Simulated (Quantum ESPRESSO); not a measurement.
# Na3TeBr (invented, antiperovskite type): band edges, effective masses and transport, part 2 of 5

Wanted: the gap, valleys, effective masses and constant-relaxation-time transport of Na3TeBr (invented, antiperovskite type).

Quantum ESPRESSO 7.5; DFT PBE, scalar-relativistic, plane waves, GBRV ultrasoft pseudopotentials.

So far, gap on the ground-state mesh (eV): step 2 (a first look on a coarse mesh) 2.03.

### 3. Relaxation

Gaps and masses hang on the geometry, which is therefore relaxed at this level first.

relax.in reads:

```
 &control
    calculation='vc-relax',
    prefix='x',
    outdir='./tmp',
    pseudo_dir='./pseudo',
    tprnfor=.true.,
    tstress=.true.,
    forc_conv_thr=2.0d-05,
    etot_conv_thr=1.0d-07,
    nstep=40,
 /
 &system
    ibrav=0,
    nat=5,
    ntyp=3,
    ecutwfc=45.0,
    ecutrho=270.0,
    occupations='fixed',
    nbnd=22,
 /
 &electrons
    conv_thr=1.0d-11,
    mixing_beta=0.7,
    electron_maxstep=100,
 /
 &ions
 /
 &cell
    press_conv_thr=0.1,
 /
ATOMIC_SPECIES
 Br     79.9040  Br.upf
 Te    127.6000  Te.upf
 Na     22.9898  Na.upf
CELL_PARAMETERS angstrom
     6.460000000    0.000000000    0.000000000
     0.000000000    6.460000000    0.000000000
     0.000000000    0.000000000    6.460000000
ATOMIC_POSITIONS crystal
 Br     0.000000000   0.000000000   0.000000000
 Te     0.500000000   0.500000000   0.500000000
 Na     0.500000000   0.500000000   0.000000000
 Na     0.500000000   0.000000000   0.500000000
 Na     0.000000000   0.500000000   0.500000000
K_POINTS automatic
 4 4 4 0 0 0
```

Started as:

```bash
$ OMP_NUM_THREADS=1 mpirun -n 4 pw.x -nk 4 -in relax.in > relax.out
```

What it wrote:

```text
[banner, memory and clock lines left out]
Program PWSCF v.7.5

     Message from routine setup:
     using ibrav=0 with symmetry is DISCOURAGED, use correct ibrav instead

     G-vector sticks info

     bravais-lattice index     =            0
     lattice parameter (alat)  =      12.2076  a.u.
     unit-cell volume          =    1819.2574 (a.u.)^3
     number of atoms/cell      =            5
     number of atomic types    =            3
     number of electrons       =        40.00
     number of Kohn-Sham states=           22
     kinetic-energy cutoff     =      45.0000  Ry
     charge density cutoff     =     270.0000  Ry
     scf convergence threshold =      1.0E-11
     mixing beta               =       0.7000
     number of iterations used =            8  plain     mixing
     energy convergence thresh.=      1.0E-07
     force convergence thresh. =      2.0E-05
     press convergence thresh. =      1.0E-01
     Exchange-correlation=  SLA  PW   PBX  PBC
                           (   1   4   3   4   0   0   0)
     nstep                     =           40

     celldm(1)=  12.207631  celldm(2)=   0.000000  celldm(3)=   0.000000
     celldm(4)=   0.000000  celldm(5)=   0.000000  celldm(6)=   0.000000

     crystal axes: (cart. coord. in units of alat)
               a(1) = (   1.000000   0.000000   0.000000 )
               a(2) = (   0.000000   1.000000   0.000000 )
               a(3) = (   0.000000   0.000000   1.000000 )

     reciprocal axes: (cart. coord. in units 2 pi/alat)
               b(1) = (  1.000000  0.000000  0.000000 )
               b(2) = (  0.000000  1.000000  0.000000 )
               b(3) = (  0.000000  0.000000  1.000000 )

     PseudoPot. # 1 for Br read from file:
     ./pseudo/Br.upf
     Pseudo is Ultrasoft + core correction, Zval =  7.0
     Using radial grid of  879 points,  6 beta functions with:
                l(1) =   0
                l(2) =   0
                l(3) =   1
                l(4) =   1
                l(5) =   2
                l(6) =   2
     Q(r) pseudized with  8 coefficients,  rinner =    1.100   1.100   1.100
                                                       1.100   1.100

     PseudoPot. # 2 for Te read from file:
     ./pseudo/Te.upf
     Pseudo is Ultrasoft + core correction, Zval =  6.0
     Using radial grid of  891 points,  5 beta functions with:
                l(1) =   0
                l(2) =   0
                l(3) =   1
                l(4) =   1
                l(5) =   2
     Q(r) pseudized with  6 coefficients,  rinner =    1.800   1.800   1.800
                                                       1.800   1.800

     PseudoPot. # 3 for Na read from file:
     ./pseudo/Na.upf
     Pseudo is Ultrasoft, Zval =  9.0
     Using radial grid of  819 points,  5 beta functions with:
                l(1) =   0
                l(2) =   0
                l(3) =   1
                l(4) =   1
                l(5) =   2
     Q(r) pseudized with  8 coefficients,  rinner =    1.250   1.250   1.250
                                                       1.250   1.250

     atomic species   valence    mass     pseudopotential
     Br                7.00    79.90400     Br( 1.00)
     Te                6.00   127.60000     Te( 1.00)
     Na                9.00    22.98980     Na( 1.00)

     48 Sym. Ops., with inversion, found

   Cartesian axes

     site n.     atom                  positions (alat units)
         1        Br     tau(   1) = (   0.0000000   0.0000000   0.0000000  )
         2        Te     tau(   2) = (   0.5000000   0.5000000   0.5000000  )
         3        Na     tau(   3) = (   0.5000000   0.5000000   0.0000000  )
         4        Na     tau(   4) = (   0.5000000   0.0000000   0.5000000  )
         5        Na     tau(   5) = (   0.0000000   0.5000000   0.5000000  )

     number of k points=    10
                       cart. coord. in units 2pi/alat
        k(    1) = (   0.0000000   0.0000000   0.0000000), wk =   0.0312500
        k(    2) = (   0.0000000   0.0000000   0.2500000), wk =   0.1875000
        k(    3) = (   0.0000000   0.0000000  -0.5000000), wk =   0.0937500
        k(    4) = (   0.0000000   0.2500000   0.2500000), wk =   0.3750000
        k(    5) = (   0.0000000   0.2500000  -0.5000000), wk =   0.3750000
        k(    6) = (   0.0000000  -0.5000000  -0.5000000), wk =   0.0937500
        k(    7) = (   0.2500000   0.2500000   0.2500000), wk =   0.2500000
        k(    8) = (   0.2500000   0.2500000  -0.5000000), wk =   0.3750000
        k(    9) = (   0.2500000  -0.5000000  -0.5000000), wk =   0.1875000
        k(   10) = (  -0.5000000  -0.5000000  -0.5000000), wk =   0.0312500

     Dense  grid:   136411 G-vectors     FFT dimensions: (  64,  64,  64)

     Smooth grid:    74125 G-vectors     FFT dimensions: (  54,  54,  54)

     Initial potential from superposition of free atoms

     starting charge      39.9809, renormalised to      40.0000
     Starting wfcs are   23 randomized atomic wfcs

     per-process dynamical memory:    97.7 Mb

     Self-consistent Calculation

     iteration #  1     ecut=    45.00 Ry     beta= 0.70
     Davidson diagonalization with overlap
     ethr =  1.00E-02,  avg # of iterations =  2.4

     Threshold (ethr) on eigenvalues was too large:
     Diagonalizing with lowered threshold

     Davidson diagonalization with overlap
     ethr =  8.43E-04,  avg # of iterations =  1.1

     total energy              =    -359.58029331 Ry
     estimated scf accuracy    <       0.32127772 Ry

     iteration #  2     ecut=    45.00 Ry     beta= 0.70
     Davidson diagonalization with overlap
     ethr =  8.03E-04,  avg # of iterations =  3.3

     total energy              =    -359.66942889 Ry
     estimated scf accuracy    <       0.12084590 Ry

     iteration #  3     ecut=    45.00 Ry     beta= 0.70
     Davidson diagonalization with overlap
     ethr =  3.02E-04,  avg # of iterations =  2.4

     total energy              =    -359.69230986 Ry
     estimated scf accuracy    <       0.00180433 Ry

     iteration #  4     ecut=    45.00 Ry     beta= 0.70
     Davidson diagonalization with overlap
     ethr =  4.51E-06,  avg # of iterations =  7.8

     total energy              =    -359.69297046 Ry
     estimated scf accuracy    <       0.00083575 Ry

     iteration #  5     ecut=    45.00 Ry     beta= 0.70
     Davidson diagonalization with overlap
     ethr =  2.09E-06,  avg # of iterations =  2.0

     total energy              =    -359.69293065 Ry
     estimated scf accuracy    <       0.00018568 Ry

     iteration #  6     ecut=    45.00 Ry     beta= 0.70
     Davidson diagonalization with overlap
[...]
PseudoPot. # 2 for Te read from file:
     ./pseudo/Te.upf
     Pseudo is Ultrasoft + core correction, Zval =  6.0
     Using radial grid of  891 points,  5 beta functions with:
[...]
l(3) =   1
                l(4) =   1
                l(5) =   2
     Q(r) pseudized with  6 coefficients,  rinner =    1.800   1.800   1.800
                                                       1.800   1.800

     PseudoPot. # 3 for Na read from file:
     ./pseudo/Na.upf
     Pseudo is Ultrasoft, Zval =  9.0
     Using radial grid of  819 points,  5 beta functions with:
                l(1) =   0
                l(2) =   0
                l(3) =   1
                l(4) =   1
                l(5) =   2
     Q(r) pseudized with  8 coefficients,  rinner =    1.250   1.250   1.250
                                                       1.250   1.250

     atomic species   valence    mass     pseudopotential
     Br                7.00    79.90400     Br( 1.00)
     Te                6.00   127.60000     Te( 1.00)
     Na                9.00    22.98980     Na( 1.00)

     48 Sym. Ops., with inversion, found

   Cartesian axes

     site n.     atom                  positions (alat units)
         1        Br     tau(   1) = (   0.0000000   0.0000000   0.0000000  )
         2        Te     tau(   2) = (   0.4515099   0.4515099   0.4515099  )
         3        Na     tau(   3) = (   0.4515099   0.4515099   0.0000000  )
         4        Na     tau(   4) = (   0.4515099   0.0000000   0.4515099  )
         5        Na     tau(   5) = (   0.0000000   0.4515099   0.4515099  )

     number of k points=    10
                       cart. coord. in units 2pi/alat
        k(    1) = (   0.0000000   0.0000000   0.0000000), wk =   0.0312500
        k(    2) = (   0.0000000   0.0000000   0.2768489), wk =   0.1875000
        k(    3) = (   0.0000000   0.0000000  -0.5536977), wk =   0.0937500
        k(    4) = (   0.0000000   0.2768489   0.2768489), wk =   0.3750000
        k(    5) = (   0.0000000   0.2768489  -0.5536977), wk =   0.3750000
        k(    6) = (   0.0000000  -0.5536977  -0.5536977), wk =   0.0937500
        k(    7) = (   0.2768489   0.2768489   0.2768489), wk =   0.2500000
        k(    8) = (   0.2768489   0.2768489  -0.5536977), wk =   0.3750000
        k(    9) = (   0.2768489  -0.5536977  -0.5536977), wk =   0.1875000
        k(   10) = (  -0.5536977  -0.5536977  -0.5536977), wk =   0.0312500

     Dense  grid:   100377 G-vectors     FFT dimensions: (  60,  60,  60)

     Smooth grid:    54795 G-vectors     FFT dimensions: (  48,  48,  48)

     Initial potential from superposition of free atoms

     starting charge      39.9809, renormalised to      40.0000
     Starting wfcs are   23 randomized atomic wfcs

     per-process dynamical memory:    76.5 Mb

     Self-consistent Calculation

[...]
total energy              =    -359.73659330 Ry
[...]
iteration #  6     ecut=    45.00 Ry     beta= 0.70
     Davidson diagonalization with overlap
     ethr =  8.89E-08,  avg # of iterations =  3.0

     total energy              =    -359.73660507 Ry
     estimated scf accuracy    <       0.00000193 Ry

     iteration #  7     ecut=    45.00 Ry     beta= 0.70
     Davidson diagonalization with overlap
     ethr =  4.81E-09,  avg # of iterations =  3.1

     total energy              =    -359.73660570 Ry
     estimated scf accuracy    <       0.00000013 Ry

     iteration #  8     ecut=    45.00 Ry     beta= 0.70
     Davidson diagonalization with overlap
     ethr =  3.13E-10,  avg # of iterations =  3.8

     total energy              =    -359.73660574 Ry
     estimated scf accuracy    <       0.00000002 Ry

     iteration #  9     ecut=    45.00 Ry     beta= 0.70
     Davidson diagonalization with overlap
     ethr =  5.54E-11,  avg # of iterations =  2.5

     total energy              =    -359.73660575 Ry
     estimated scf accuracy    <          2.1E-09 Ry

     iteration # 10     ecut=    45.00 Ry     beta= 0.70
     Davidson diagonalization with overlap
     ethr =  5.29E-12,  avg # of iterations =  2.6

     total energy              =    -359.73660575 Ry
     estimated scf accuracy    <          1.4E-10 Ry

     iteration # 11     ecut=    45.00 Ry     beta= 0.70
     Davidson diagonalization with overlap
     ethr =  3.43E-13,  avg # of iterations =  3.3

     total energy              =    -359.73660575 Ry
     estimated scf accuracy    <          2.0E-12 Ry

     iteration # 12     ecut=    45.00 Ry     beta= 0.70
     Davidson diagonalization with overlap
     ethr =  1.00E-13,  avg # of iterations =  1.3

     total energy              =    -359.73660575 Ry
     estimated scf accuracy    <          2.0E-13 Ry

     iteration # 13     ecut=    45.00 Ry     beta= 0.70
     Davidson diagonalization with overlap
     ethr =  1.00E-13,  avg # of iterations =  1.0

     End of self-consistent calculation

          k = 0.0000 0.0000 0.0000 (  6859 PWs)   bands (ev):

[...]
k = 0.0000 0.0000 0.2768 (  6808 PWs)   bands (ev):

[...]
k = 0.0000 0.0000-0.5537 (  6848 PWs)   bands (ev):

[...]
k = 0.0000 0.2768 0.2768 (  6823 PWs)   bands (ev):

[...]
k = 0.0000 0.2768-0.5537 (  6838 PWs)   bands (ev):

[...]
k = 0.0000-0.5537-0.5537 (  6872 PWs)   bands (ev):

[...]
-0.5398  -0.2132  -0.1852  -0.1852   3.8239   4.2221

          k = 0.2768 0.2768 0.2768 (  6809 PWs)   bands (ev):

   -51.0628 -51.0626 -51.0626 -22.9997 -22.9992 -22.9992 -22.9962 -22.9962
   -22.9957 -22.9634 -22.9537 -22.9537 -12.3525  -8.7314  -0.9142  -0.9049
    -0.9049  -0.3058  -0.2641  -0.2641   3.9114   5.2401

          k = 0.2768 0.2768-0.5537 (  6834 PWs)   bands (ev):

   -51.0627 -51.0626 -51.0626 -23.0001 -22.9998 -22.9993 -22.9961 -22.9955
   -22.9952 -22.9654 -22.9537 -22.9522 -12.3509  -8.7078  -1.0949  -1.0340
    -0.6611  -0.5227  -0.3071  -0.1975   4.3603   4.7512

          k = 0.2768-0.5537-0.5537 (  6832 PWs)   bands (ev):

   -51.0626 -51.0626 -51.0626 -23.0009 -22.9999 -22.9999 -22.9954 -22.9954
   -22.9944 -22.9677 -22.9531 -22.9509 -12.3495  -8.6838  -1.1118  -1.1118
    -0.6503  -0.5052  -0.3582  -0.3582   4.3026   5.0642

          k =-0.5537-0.5537-0.5537 (  6776 PWs)   bands (ev):

   -51.0626 -51.0626 -51.0626 -23.0009 -23.0009 -23.0009 -22.9944 -22.9944
   -22.9944 -22.9703 -22.9509 -22.9509 -12.3482  -8.6601  -0.7526  -0.7526
    -0.7526  -0.7510  -0.7510  -0.7510   4.9669   4.9669

     highest occupied, lowest unoccupied level (ev):    -0.0487    2.3589

!    total energy              =    -359.73660575 Ry
     estimated scf accuracy    <          2.0E-14 Ry

     The total energy is the sum of the following terms:
     one-electron contribution =    -286.64486371 Ry
     hartree contribution      =     149.64760414 Ry
     xc contribution           =     -83.73226349 Ry
     ewald contribution        =    -139.00708268 Ry

     convergence has been achieved in  13 iterations

     Forces acting on atoms (cartesian axes, Ry/au):

     atom    1 type  1   force =     0.00000000    0.00000000    0.00000000
     atom    2 type  2   force =     0.00000000    0.00000000    0.00000000
     atom    3 type  3   force =     0.00000000    0.00000000    0.00000000
     atom    4 type  3   force =     0.00000000    0.00000000    0.00000000
     atom    5 type  3   force =     0.00000000    0.00000000    0.00000000

     Total force =     0.000000     Total SCF correction =     0.000000

     Computing stress (Cartesian axis) and pressure

          total   stress  (Ry/bohr**3)                   (kbar)     P=       -0.25
  -0.00000169   0.00000000   0.00000000           -0.25        0.00        0.00
   0.00000000  -0.00000169   0.00000000            0.00       -0.25        0.00
   0.00000000   0.00000000  -0.00000169            0.00        0.00       -0.25

     XML data file, charge density, pseudopotentials, collected wavefunctions
```

Run time: 3.5 min. Hardware: 4 MPI ranks of Arm Neoverse V2, shared host; peak memory 0.26 GiB; 14 min of CPU time.

The steps of the relaxation:

```csv
step,energy less that of the first step (eV),largest force (eV/Å),volume (Å³)
1,0.0000,0.0000,269.59
2,-0.0365,0.0000,266.75
3,-0.0898,0.0000,262.53
4,-0.1665,0.0000,256.28
5,-0.2729,0.0000,247.10
6,-0.4102,0.0000,233.74
7,-0.5532,0.0000,214.61
8,-0.5940,0.0000,193.71
9,-0.5988,0.0000,199.13
10,-0.5989,0.0000,198.54
11,-0.5989,0.0000,198.51
12,-0.5933,0.0000,198.51
```

```csv
"conventional cell, symmetrised",before,after,change
a (Å),6.460,5.834,-9.7 %
b (Å),6.460,5.834,-9.7 %
c (Å),6.460,5.834,-9.7 %
volume (Å³/atom),53.92,39.70,-26.4 %
```

The relaxed structure:

```xyz
5
Lattice="5.8335 0.0000 0.0000 0.0000 5.8335 0.0000 0.0000 0.0000 5.8335" Properties=species:S:1:pos:R:3 pbc="T T T"
Br    0.0000    0.0000    0.0000
Te    2.9168    2.9168    2.9168
Na    2.9168    2.9168    0.0000
Na    2.9168    0.0000    2.9168
Na    0.0000    2.9168    2.9168
```

This step gave:

| Property | Result |
| --- | --- |
| free energy | -4894.4659 eV |
| energy per atom | -978.8932 eV |
| volume per atom | 39.70 Å³ |
| pressure | -0.02500 GPa |
| gap on the ground-state mesh | 2.408 eV |

The cell shrank by 26.4 % in volume.

[end of part 2 of 5]

[Launcher and loader lines and one remark on files are left out of these logs.]

[Logs are printed without paths, hosts, clocks, repeated set-up lines and the standing remarks that a program may print on its own settings, such as how far it seeks lower states.]

[Hosts, paths, dates, database ids (printed as entryN), source tags and the programs' standing remarks are cut or masked in the printed files.]
